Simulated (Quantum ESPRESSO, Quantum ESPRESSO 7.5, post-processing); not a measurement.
# Thickness dependence of 2H-WSSe

Wanted: polarisability and band edges of 2H-WSSe, layer by layer.

Main program and level: Quantum ESPRESSO 7.5; plane-wave DFT, PBE, GBRV ultrasoft pseudopotentials (geometry by pw.x at PBE-D3(BJ), GBRV ultrasoft).

This is a report of a sequence of runs, with most program output left out.

### 1. The structure

The cell holds 3 atoms: 1 Se, 1 W and 1 S. Cell: a = 3.250 Å, b = 3.250 Å, c = 20.605 Å, α = 90.0°, β = 90.0°, γ = 120.0°. It derives from WSSe. Vacuum lies along c.

This sheet is a model structure: its symmetry is held, and its stability is not tested here.

### 2. Variable-cell relaxation, 1 layer

Cell and atoms are relaxed with a D3(BJ) correction; only the in-plane cell moves (cell_dofree = 2Dxy), and the cutoff is raised for the stress.

n1.relax.in

```
&control
  prefix = 'n1.relax'
  outdir = './out'
  pseudo_dir = './pseudo'
  nstep = 50
  forc_conv_thr = 0.0004
  calculation = 'vc-relax'
  etot_conv_thr = 1e-06
/
&system
  ibrav = 0
  nat = 3
  ntyp = 3
  ecutwfc = 50
  ecutrho = 250
  vdw_corr = 'grimme-d3'
  dftd3_version = 4
  occupations = 'smearing'
  smearing = 'fd'
  degauss = 0.004
/
&electrons
  conv_thr = 1e-09
  mixing_beta = 0.4
  electron_maxstep = 120
  mixing_mode = 'plain'
/
&ions
/
&cell
  cell_dofree = '2Dxy'
  press_conv_thr = 0.3
/
ATOMIC_SPECIES
  Se  78.9710  se_pbe_v1.uspp.F.UPF
  W   183.8400  w_pbe_v1.2.uspp.F.UPF
  S   32.0600  s_pbe_v1.4.uspp.F.UPF
CELL_PARAMETERS angstrom
  3.25000000000000 0.00000000000000 0.00000000000000
  -1.62500000000000 2.81458256229943 0.00000000000000
  0.00000000000000 0.00000000000000 20.60481280840027
ATOMIC_POSITIONS crystal
  Se  0.333333333333 0.666666666667 0.412524980403
  W   0.000000000000 0.000000000000 0.505256710213
  S   0.333333333333 0.666666666667 0.587475019597
K_POINTS automatic
  12 12 1 0 0 0
```

Launch:

```bash
$ OMP_NUM_THREADS=1 mpirun -n 4 pw.x -nk 4 -in n1.relax.in > n1.relax.out
```

It took 3.2 min on 4 MPI ranks of Arm Neoverse V2, shared host; peak memory 1 GiB.

Relaxation path:

| step | energy less that of the first step (eV) | largest force (eV/Å) | volume (Å³) |
| --- | --- | --- | --- |
| 1 | 0.0000 | 2.6919 | 188.48 |
| 2 | -0.2763 | 1.9943 | 186.45 |
| 3 | -0.4648 | 1.0206 | 184.44 |
| 4 | -0.5172 | 0.1955 | 182.72 |
| 5 | -0.5201 | 0.0531 | 183.28 |
| 6 | -0.5208 | 0.0614 | 183.59 |
| 7 | -0.5216 | 0.0527 | 183.93 |
| 8 | -0.5223 | 0.0325 | 184.43 |
| 9 | -0.5228 | 0.0001 | 185.18 |
| 10 | -0.5228 | 0.0000 | 185.19 |
| 11 | -0.5218 | 0.0001 | 185.19 |

| cell as run | before | after | change |
| --- | --- | --- | --- |
| a (Å) | 3.250 | 3.221 | -0.9 % |
| b (Å) | 3.250 | 3.221 | -0.9 % |

The atoms that moved most (Å, along periodic axes as changes of fractional coordinates times the final cell, across vacuum about the mean position):

| atom | dx | dy | dz | length |
| --- | --- | --- | --- | --- |
| Se1 | 0.000 | 0.000 | 0.178 | 0.178 |
| S3 | 0.000 | 0.000 | -0.164 | 0.164 |
| W2 | 0.000 | 0.000 | -0.014 | 0.014 |

The relaxed structure:

```xyz
3
Lattice="3.2215 0.0000 0.0000 -1.6107 2.7899 0.0000 0.0000 0.0000 20.6048" Properties=species:S:1:pos:R:3
Se    0.0000    1.8599    8.6777
W     0.0000    0.0000   10.3971
S     0.0000    1.8599   11.9408
```

 The last row is no step: it is a fresh SCF in the final cell with a new plane-wave basis, +1 meV from the row before.

Numbers from this step:

```
free energy  : -3089.3434 eV
Fermi energy : 0.4964 eV
```

### 3. Ground state, 1 layer: no field

The zero-field run is the reference. tefield and dipfield are on already, so that all runs share k-points and boundary.

Level of this step: plane-wave DFT, PBE, GBRV ultrasoft pseudopotentials (Quantum ESPRESSO 7.5).

n1.f0.in

```
&control
  prefix = 'n1.f0'
  outdir = './out'
  pseudo_dir = './pseudo'
  calculation = 'scf'
  tprnfor = .true.
  tefield = .true.
  dipfield = .true.
/
&system
  ibrav = 0
  nat = 3
  ntyp = 3
  ecutwfc = 40
  ecutrho = 200
  occupations = 'smearing'
  smearing = 'fd'
  degauss = 0.004
  edir = 3
  emaxpos = 0.97
  eopreg = 0.04
  eamp = 0.0
  nbnd = 17
/
&electrons
  conv_thr = 1e-09
  mixing_beta = 0.4
  electron_maxstep = 120
  mixing_mode = 'plain'
/
ATOMIC_SPECIES
  Se  78.9710  se_pbe_v1.uspp.F.UPF
  W   183.8400  w_pbe_v1.2.uspp.F.UPF
  S   32.0600  s_pbe_v1.4.uspp.F.UPF
CELL_PARAMETERS angstrom
  3.22149388500000 0.00000000000000 0.00000000000000
  -1.61074694300000 2.78989554300000 0.00000000000000
  0.00000000000000 0.00000000000000 20.60481280800000
ATOMIC_POSITIONS crystal
  Se  0.333333333300 0.666666666700 0.421149790100
  W   0.000000000000 0.000000000000 0.504593355600
  S   0.333333333300 0.666666666700 0.579513564500
K_POINTS automatic
  12 12 1 0 0 0
```

Launch:

```bash
$ OMP_NUM_THREADS=1 mpirun -n 4 pw.x -nk 4 -in n1.f0.in > n1.f0.out
```

Wall time 34 s (4 MPI ranks); peak memory 0.59 GiB; 2.3 min of CPU time.

This step gave:

```
free energy                          : -3088.3131 eV
Fermi energy                         : 0.5001 eV
dipole along the normal              : -0.03668 e·Å
valence top, on the run's zero       : -0.3606 eV
conduction bottom, on the run's zero : 1.429 eV
gap by band count                    : 1.789 eV
```

The run needed 12 iterations to bring the estimated error under 1e-09 Ry; the largest force on any atom, held or free, is 0.12 eV/Å.

### 4. Potential by pp.x, 1 layer

plot_num = 11 writes the bare and Hartree potential. It leaves out exchange and correlation, which fade slowly, so it flattens close to the surface.

n1.f0.pot.in

```
&inputpp
  prefix = 'n1.f0'
  outdir = './out'
  filplot = 'n1.f0.pot.dat'
  plot_num = 11
/
```

Launch:

```bash
$ OMP_NUM_THREADS=1 mpirun -n 4 pp.x -in n1.f0.pot.in > n1.f0.pot.out
```

Run time: 1.1 s. Hardware: 4 MPI ranks; peak memory 0.14 GiB; 4 s of CPU time.

Numbers from this step:

```
slope of the potential above                                          : 4.47e-5 eV/Å
upper vacuum line continued to the top atoms, over the valence top    : 5.757 eV
slope of the potential below                                          : -4.38e-5 eV/Å
lower vacuum line continued to the bottom atoms, over the valence top : 5.018 eV
vacuum level at the upper face over the valence top of the mesh       : 5.757 eV
vacuum level at the lower face over the valence top of the mesh       : 5.018 eV
```

Electrostatic potential energy of an electron, with the sawtooth; zero at the highest filled level of the SCF mesh. Table of potential energy, planar mean by z:

| z (Å) | potential energy, planar mean (eV) |
| --- | --- |
| 0 | 5.20 |
| 1 | 5.02 |
| 2 | 5.02 |
| 3 | 5.02 |
| 4 | 5.02 |
| 5 | 5.02 |
| 6 | 5.00 |
| 7 | 4.65 |
| 8 | -2.43 |
| 9 | -13.2 |
| 10 | -9.71 |
| 11 | -7.74 |
| 12 | -12.7 |
| 13 | 3.96 |
| 14 | 5.68 |
| 15 | 5.75 |
| 16 | 5.76 |
| 17 | 5.76 |
| 18 | 5.76 |
| 19 | 5.76 |
| 20 | 5.73 |

### 5. Ground state, 1 layer: field 0.1 V/Å

eamp is the field in Hartree atomic units (1 a.u. = 51.42 V/Å). With dipfield on, it is the field in the vacuum beside an isolated sheet. The run starts from the density of the one before.

n1.f1.in, as its differences from the input of step 3:

```diff
@@ -1,3 +1,3 @@
 &control
-  prefix = 'n1.f0'
+  prefix = 'n1.f1'
   outdir = './out'
@@ -21,3 +21,3 @@
   eopreg = 0.04
-  eamp = 0.0
+  eamp = 0.00194469
   nbnd = 17
@@ -29,2 +29,3 @@
   mixing_mode = 'plain'
+  startingpot = 'file'
 /
```

Launch:

```bash
$ cp -r out/n1.f0.save out/n1.f1.save
$ OMP_NUM_THREADS=1 mpirun -n 4 pw.x -nk 4 -in n1.f1.in > n1.f1.out
```

Elapsed: 27 s, on 4 MPI ranks; peak memory 0.74 GiB; 1.8 min of CPU time.

Read from the output:

* free energy: -3088.3108 eV
* Fermi energy: 0.5077 eV
* dipole along the normal: -0.01001 e·Å
* valence top, on the run's zero: -0.3517 eV
* conduction bottom, on the run's zero: 1.434 eV
* gap by band count: 1.786 eV

### 6. Self-consistent run, 1 layer: field −0.1 V/Å

The field is reversed. With a mirror plane this checks symmetry and convergence alone; for a polar sheet it tests linearity.

n1.f2.in, as its differences from the input of step 5:

```diff
@@ -1,3 +1,3 @@
 &control
-  prefix = 'n1.f1'
+  prefix = 'n1.f2'
   outdir = './out'
@@ -21,3 +21,3 @@
   eopreg = 0.04
-  eamp = 0.00194469
+  eamp = -0.00194469
   nbnd = 17
```

Launch:

```bash
$ cp -r out/n1.f0.save out/n1.f2.save
$ OMP_NUM_THREADS=1 mpirun -n 4 pw.x -nk 4 -in n1.f2.in > n1.f2.out
```

It took 31 s on 4 MPI ranks; peak memory 0.56 GiB.

Read from the output:

| Property | Result |
| --- | --- |
| free energy | -3088.3181 eV |
| Fermi energy | 0.4903 eV |
| dipole along the normal | -0.06329 e·Å |
| valence top, on the run's zero | -0.3704 eV |
| conduction bottom, on the run's zero | 1.422 eV |
| gap by band count | 1.793 eV |

### 7. Potential by pp.x, 1 layer

n1.f1.pot.in

```
&inputpp
  prefix = 'n1.f1'
  outdir = './out'
  filplot = 'n1.f1.pot.dat'
  plot_num = 11
/
```

Launch:

```bash
$ OMP_NUM_THREADS=1 mpirun -n 4 pp.x -in n1.f1.pot.in > n1.f1.pot.out
```

Elapsed: 1.1 s, on 4 MPI ranks; peak memory 0.14 GiB; 4 s of CPU time.

This step gave:

* slope of the potential above: 0.1000 eV/Å
* upper vacuum line continued to the top atoms, over the valence top: 5.660 eV
* slope of the potential below: 0.09995 eV/Å
* lower vacuum line continued to the bottom atoms, over the valence top: 5.133 eV

The slope in the vacuum is 0.100 eV/Å for an applied 0.10 V/Å, as it should be.

### 8. Band structure, 1 layer: no field

A bands run reads the converged density and follows the path given under K_POINTS.

n1.f0.bands.in, as its differences from the input of step 6:

```diff
@@ -1,7 +1,6 @@
 &control
-  prefix = 'n1.f2'
+  prefix = 'n1.f0.bands'
   outdir = './out'
   pseudo_dir = './pseudo'
-  calculation = 'scf'
-  tprnfor = .true.
+  calculation = 'bands'
   tefield = .true.
@@ -21,3 +20,3 @@
   eopreg = 0.04
-  eamp = -0.00194469
+  eamp = 0.0
   nbnd = 17
@@ -25,7 +24,6 @@
 &electrons
-  conv_thr = 1e-09
+  conv_thr = 1e-07
   mixing_beta = 0.4
   electron_maxstep = 120
-  mixing_mode = 'plain'
-  startingpot = 'file'
+  mixing_mode = 'local-TF'
 /
@@ -43,3 +41,7 @@
   S   0.333333333300 0.666666666700 0.579513564500
-K_POINTS automatic
-  12 12 1 0 0 0
+K_POINTS crystal_b
+4
+  0.0000000000 0.0000000000 0.0000000000 12
+  0.5000000000 0.0000000000 0.0000000000 12
+  0.3333333333 0.3333333333 0.0000000000 12
+  0.0000000000 0.0000000000 0.0000000000 1
```

Launch:

```bash
$ cp -r out/n1.f0.save out/n1.f0.bands.save
$ cp out/n1.f0.xml out/n1.f0.bands.xml
$ OMP_NUM_THREADS=1 mpirun -n 4 pw.x -nk 4 -in n1.f0.bands.in > n1.f0.bands.out
```

Run time: 14 s. Hardware: 4 MPI ranks; peak memory 0.32 GiB; 56 s of CPU time.

This step gave:

```
dipole along the normal              : -0.03668 e·Å
valence top, on the run's zero       : -0.3606 eV
conduction bottom, on the run's zero : 1.429 eV
gap by band count                    : 1.789 eV
```

Band numbers count within the set of bands kept for display. Electronic bands along the path, in eV, zero at the highest filled level of the SCF mesh; v1 is the highest filled band, c1 the lowest empty one:

| point | v4 | v3 | v2 | v1 | c1 | c2 | c3 | c4 |
| --- | --- | --- | --- | --- | --- | --- | --- | --- |
| Γ | -2.31 | -1.21 | -1.21 | -0.16 | 2.97 | 2.97 | 3.22 | 3.22 |
| halfway | -2.56 | -1.76 | -1.55 | -0.85 | 2.03 | 2.54 | 3.11 | 4.10 |
| M | -3.19 | -2.20 | -0.96 | -0.94 | 2.74 | 3.03 | 3.87 | 4.60 |
| halfway | -3.38 | -2.71 | -2.19 | -0.36 | 2.42 | 3.32 | 3.65 | 4.52 |
| K | -3.80 | -3.31 | -2.38 | 0.00 | 1.81 | 3.06 | 3.81 | 5.33 |
| halfway | -3.32 | -2.05 | -1.44 | -0.71 | 1.79 | 2.63 | 2.94 | 4.43 |
| Γ | -2.31 | -1.21 | -1.21 | -0.16 | 2.97 | 2.97 | 3.22 | 3.22 |

Along this path the valence top lies at K and the conduction bottom between K and Γ.

### 9. Polarisability from the dipole between 0 and 0.1 V/A, 1 layer

Numbers from this step:

* change of slope in the vacuum: 0.10000 eV/Å
* polarisability a cell: 3.841 Å³
* sheet polarisability 4πα/A: 5.370 Å

Change of the potential energy, second field less first against z:

| z (Å) | change of the potential energy, second field less first (eV) |
| --- | --- |
| 0 | -0.373 |
| 1 | -0.654 |
| 2 | -0.554 |
| 3 | -0.454 |
| 4 | -0.354 |
| 5 | -0.254 |
| 6 | -0.155 |
| 7 | -0.0655 |
| 8 | -0.0145 |
| 9 | -0.00391 |
| 10 | -0.00215 |
| 11 | 0.00392 |
| 12 | 0.00844 |
| 13 | 0.0356 |
| 14 | 0.113 |
| 15 | 0.210 |
| 16 | 0.309 |
| 17 | 0.409 |
| 18 | 0.509 |
| 19 | 0.609 |
| 20 | 0.649 |

### 10. Self-consistent run, 1 layer: spin-orbit coupling

Spin-orbit coupling needs fully relativistic files and spinor wave functions.

Level of this step: plane-wave DFT, PBE, PseudoDojo fully relativistic norm-conserving pseudopotentials (Quantum ESPRESSO 7.5).

n1.soc.in

```
&control
  prefix = 'n1.soc'
  outdir = './out'
  pseudo_dir = './pseudo'
  calculation = 'scf'
  tprnfor = .true.
/
&system
  ibrav = 0
  nat = 3
  ntyp = 3
  ecutwfc = 78
  ecutrho = 312
  occupations = 'smearing'
  smearing = 'fd'
  degauss = 0.004
  noncolin = .true.
  lspinorb = .true.
  nbnd = 44
/
&electrons
  conv_thr = 1e-07
  mixing_beta = 0.4
  electron_maxstep = 120
  mixing_mode = 'local-TF'
/
ATOMIC_SPECIES
  Se  78.9710  Se.dojo-fr-pbe-0.4-standard.upf
  W   183.8400  W.dojo-fr-pbe-0.4-standard.upf
  S   32.0600  S.dojo-fr-pbe-0.4-standard.upf
CELL_PARAMETERS angstrom
  3.22149388500000 0.00000000000000 0.00000000000000
  -1.61074694300000 2.78989554300000 0.00000000000000
  0.00000000000000 0.00000000000000 20.60481280800000
ATOMIC_POSITIONS crystal
  Se  0.333333333300 0.666666666700 0.421149790100
  W   0.000000000000 0.000000000000 0.504593355600
  S   0.333333333300 0.666666666700 0.579513564500
K_POINTS automatic
  12 12 1 0 0 0
```

Launch:

```bash
$ OMP_NUM_THREADS=1 mpirun -n 4 pw.x -nk 4 -in n1.soc.in > n1.soc.out
```

Elapsed: 2.7 min, on 4 MPI ranks; peak memory 1.7 GiB; 11 min of CPU time.

This step gave:

```
free energy                          : -5668.7698 eV
Fermi energy                         : 0.9201 eV
valence top, on the run's zero       : 0.2276 eV
conduction bottom, on the run's zero : 1.688 eV
gap by band count                    : 1.460 eV
```

### 11. Electrostatic potential, 1 layer

n1.soc.pot.in

```
&inputpp
  prefix = 'n1.soc'
  outdir = './out'
  filplot = 'n1.soc.pot.dat'
  plot_num = 11
/
```

Launch:

```bash
$ OMP_NUM_THREADS=1 mpirun -n 4 pp.x -in n1.soc.pot.in > n1.soc.pot.out
```

The job ended after 0.85 s (4 MPI ranks; peak memory 0.1 GiB; 3.1 s of CPU time).

Read from the output:

| Item | Value |
| --- | --- |
| potential in the middle of the vacuum, over the valence top | 5.167 eV |

Electrostatic potential energy of an electron; zero at the highest filled level of the SCF mesh. The potential energy, planar mean by z:

| z (Å) | potential energy, planar mean (eV) |
| --- | --- |
| 0 | 5.17 |
| 1 | 5.12 |
| 2 | 5.07 |
| 3 | 5.03 |
| 4 | 4.98 |
| 5 | 4.93 |
| 6 | 4.87 |
| 7 | 4.48 |
| 8 | -2.52 |
| 9 | -11.2 |
| 10 | -19.8 |
| 11 | -10.7 |
| 12 | -13.1 |
| 13 | 3.74 |
| 14 | 5.39 |
| 15 | 5.42 |
| 16 | 5.38 |
| 17 | 5.34 |
| 18 | 5.29 |
| 19 | 5.24 |
| 20 | 5.20 |

### 12. Band structure, 1 layer: spin-orbit coupling

n1.soc.bands.in, as its differences from the input of step 8:

```diff
@@ -1,3 +1,3 @@
 &control
-  prefix = 'n1.f0.bands'
+  prefix = 'n1.soc.bands'
   outdir = './out'
@@ -5,4 +5,2 @@
   calculation = 'bands'
-  tefield = .true.
-  dipfield = .true.
 /
@@ -12,4 +10,4 @@
   ntyp = 3
-  ecutwfc = 40
-  ecutrho = 200
+  ecutwfc = 78
+  ecutrho = 312
   occupations = 'smearing'
@@ -17,7 +15,5 @@
   degauss = 0.004
-  edir = 3
-  emaxpos = 0.97
-  eopreg = 0.04
-  eamp = 0.0
-  nbnd = 17
+  noncolin = .true.
+  lspinorb = .true.
+  nbnd = 44
 /
@@ -30,5 +26,5 @@
 ATOMIC_SPECIES
-  Se  78.9710  se_pbe_v1.uspp.F.UPF
-  W   183.8400  w_pbe_v1.2.uspp.F.UPF
-  S   32.0600  s_pbe_v1.4.uspp.F.UPF
+  Se  78.9710  Se.dojo-fr-pbe-0.4-standard.upf
+  W   183.8400  W.dojo-fr-pbe-0.4-standard.upf
+  S   32.0600  S.dojo-fr-pbe-0.4-standard.upf
 CELL_PARAMETERS angstrom
```

Launch:

```bash
$ cp -r out/n1.soc.save out/n1.soc.bands.save
$ cp out/n1.soc.xml out/n1.soc.bands.xml
$ OMP_NUM_THREADS=1 mpirun -n 4 pw.x -nk 4 -in n1.soc.bands.in > n1.soc.bands.out
```

It took 2.9 min on 4 MPI ranks; peak memory 0.96 GiB; 11 min of CPU time.

Numbers from this step:

* valence top, on the run's zero: 0.2286 eV
* conduction bottom, on the run's zero: 1.689 eV

Band numbers count within the set of bands kept for display. Electronic bands along the path, in eV, zero at the highest filled level of the SCF mesh; v1 is the highest filled band, c1 the lowest empty one:

| point | v4 | v3 | v2 | v1 | c1 | c2 | c3 | c4 |
| --- | --- | --- | --- | --- | --- | --- | --- | --- |
| Γ | -1.31 | -1.31 | -0.34 | -0.34 | 2.66 | 2.66 | 2.74 | 2.74 |
| halfway | -1.75 | -1.68 | -1.05 | -1.03 | 1.71 | 1.88 | 2.31 | 2.34 |
| M | -1.31 | -1.31 | -1.02 | -1.02 | 2.41 | 2.41 | 2.86 | 2.86 |
| halfway | -2.41 | -2.40 | -0.76 | -0.41 | 2.09 | 2.27 | 2.85 | 3.24 |
| K | -2.64 | -2.57 | -0.43 | 0.00 | 1.55 | 1.58 | 2.83 | 2.85 |
| halfway | -1.74 | -1.58 | -1.04 | -0.81 | 1.46 | 1.65 | 2.34 | 2.48 |
| Γ | -1.31 | -1.31 | -0.34 | -0.34 | 2.66 | 2.66 | 2.74 | 2.74 |

Along this path the valence top lies at K and the conduction bottom between K and Γ.

### 13. Variable-cell relaxation, 2 layers

Level of this step: plane-wave DFT, PBE-D3(BJ), GBRV ultrasoft pseudopotentials (Quantum ESPRESSO 7.5).

System of this step: 2H-WSSe, 2 layers, AA' stacking. The cell holds 6 atoms: 2 Se, 2 W and 2 S. Its edges and angles: a = 3.250 Å, b = 3.250 Å, c = 27.510 Å, α = 90.0°, β = 90.0°, γ = 120.0°. It derives from WSSe. Vacuum lies along c.

n2.relax.in

```
&control
  prefix = 'n2.relax'
  outdir = './out'
  pseudo_dir = './pseudo'
  nstep = 50
  forc_conv_thr = 0.0004
  calculation = 'vc-relax'
  etot_conv_thr = 1e-06
/
&system
  ibrav = 0
  nat = 6
  ntyp = 3
  ecutwfc = 50
  ecutrho = 250
  vdw_corr = 'grimme-d3'
  dftd3_version = 4
  occupations = 'smearing'
  smearing = 'fd'
  degauss = 0.004
/
&electrons
  conv_thr = 1e-09
  mixing_beta = 0.4
  electron_maxstep = 120
  mixing_mode = 'plain'
/
&ions
/
&cell
  cell_dofree = '2Dxy'
  press_conv_thr = 0.3
/
ATOMIC_SPECIES
  Se  78.9710  se_pbe_v1.uspp.F.UPF
  W   183.8400  w_pbe_v1.2.uspp.F.UPF
  S   32.0600  s_pbe_v1.4.uspp.F.UPF
CELL_PARAMETERS angstrom
  3.25000000000000 0.00000000000000 0.00000000000000
  -1.62500000000000 2.81458256229943 0.00000000000000
  0.00000000000000 0.00000000000000 27.50962561680053
ATOMIC_POSITIONS crystal
  Se  0.333333333333 0.666666666667 0.308982758195
  W   0.000000000000 0.000000000000 0.378439171770
  S   0.333333333333 0.666666666667 0.440020993997
  Se  0.000000000000 0.000000000000 0.559979006003
  W   0.333333333333 0.666666666667 0.629435419577
  S   0.000000000000 0.000000000000 0.691017241805
K_POINTS automatic
  12 12 1 0 0 0
```

Launch:

```bash
$ OMP_NUM_THREADS=1 mpirun -n 4 pw.x -nk 4 -in n2.relax.in > n2.relax.out
```

Wall time 21 min (4 MPI ranks); peak memory 1.4 GiB.

Step by step (22 of 25):

| step | energy less that of the first step (eV) | largest force (eV/Å) | volume (Å³) |
| --- | --- | --- | --- |
| 1 | 0.0000 | 2.6928 | 251.64 |
| 2 | -0.5657 | 1.9619 | 247.55 |
| 3 | -0.9206 | 0.9544 | 243.84 |
| 4 | -0.9998 | 0.1177 | 241.83 |
| 6 | -1.0136 | 0.1386 | 244.12 |
| 7 | -1.0196 | 0.1154 | 245.92 |
| 8 | -1.0211 | 0.0572 | 246.99 |
| 9 | -1.0213 | 0.0434 | 247.08 |
| 10 | -1.0217 | 0.0611 | 247.12 |
| 11 | -1.0223 | 0.0822 | 247.15 |
| 12 | -1.0232 | 0.1066 | 247.19 |
| 14 | -1.0267 | 0.1710 | 247.28 |
| 15 | -1.0300 | 0.2149 | 247.35 |
| 16 | -1.0346 | 0.2696 | 247.43 |
| 17 | -1.0411 | 0.3350 | 247.53 |
| 18 | -1.0495 | 0.4027 | 247.65 |
| 19 | -1.0563 | 0.4310 | 247.74 |
| 20 | -1.0600 | 0.3635 | 247.63 |
| 22 | -1.0696 | 0.0219 | 247.10 |
| 23 | -1.0696 | 0.0008 | 247.09 |
| 24 | -1.0696 | 0.0005 | 247.09 |
| 25 | -1.0676 | 0.0005 | 247.09 |

| cell as run | before | after | change |
| --- | --- | --- | --- |
| a (Å) | 3.250 | 3.220 | -0.9 % |
| b (Å) | 3.250 | 3.220 | -0.9 % |

The atoms that moved most (Å, along periodic axes as changes of fractional coordinates times the final cell, across vacuum about the mean position):

| atom | dx | dy | dz | length |
| --- | --- | --- | --- | --- |
| Se1 | 0.000 | 0.000 | 0.484 | 0.484 |
| S6 | 0.000 | 0.000 | -0.470 | 0.470 |
| W5 | 0.000 | 0.000 | -0.320 | 0.320 |
| W2 | 0.000 | 0.000 | 0.293 | 0.293 |
| S3 | 0.000 | 0.000 | 0.142 | 0.142 |
| Se4 | 0.000 | 0.000 | -0.129 | 0.129 |

The relaxed structure:

```xyz
6
Lattice="3.2204 0.0000 0.0000 -1.6102 2.7890 0.0000 0.0000 0.0000 27.5096" Properties=species:S:1:pos:R:3
Se    0.0000    1.8593    8.9843
W     0.0000    0.0000   10.7041
S     0.0000    1.8593   12.2468
Se    0.0000    0.0000   15.2759
W     0.0000    1.8593   16.9952
S     0.0000    0.0000   18.5392
```

 The last row is no step: it is a fresh SCF in the final cell with a new plane-wave basis, +2 meV from the row before.

This step gave:

```
free energy  : -6178.9242 eV
Fermi energy : 3.012 eV
```

(Continued in part 2 of 2.)

[Logs are printed without paths, hosts, clocks, repeated set-up lines and the standing remarks that a program may print on its own settings, such as how far it seeks lower states.]

[Hosts, paths, dates, database ids (printed as entryN), source tags and the programs' standing remarks are cut or masked in the printed files.]

[Maps of the electrostatic potential energy from the unnamed code leave out the sawtooth potential of an applied field or a dipole correction, so their vacuum need not be flat; planar profiles and work functions include it.]
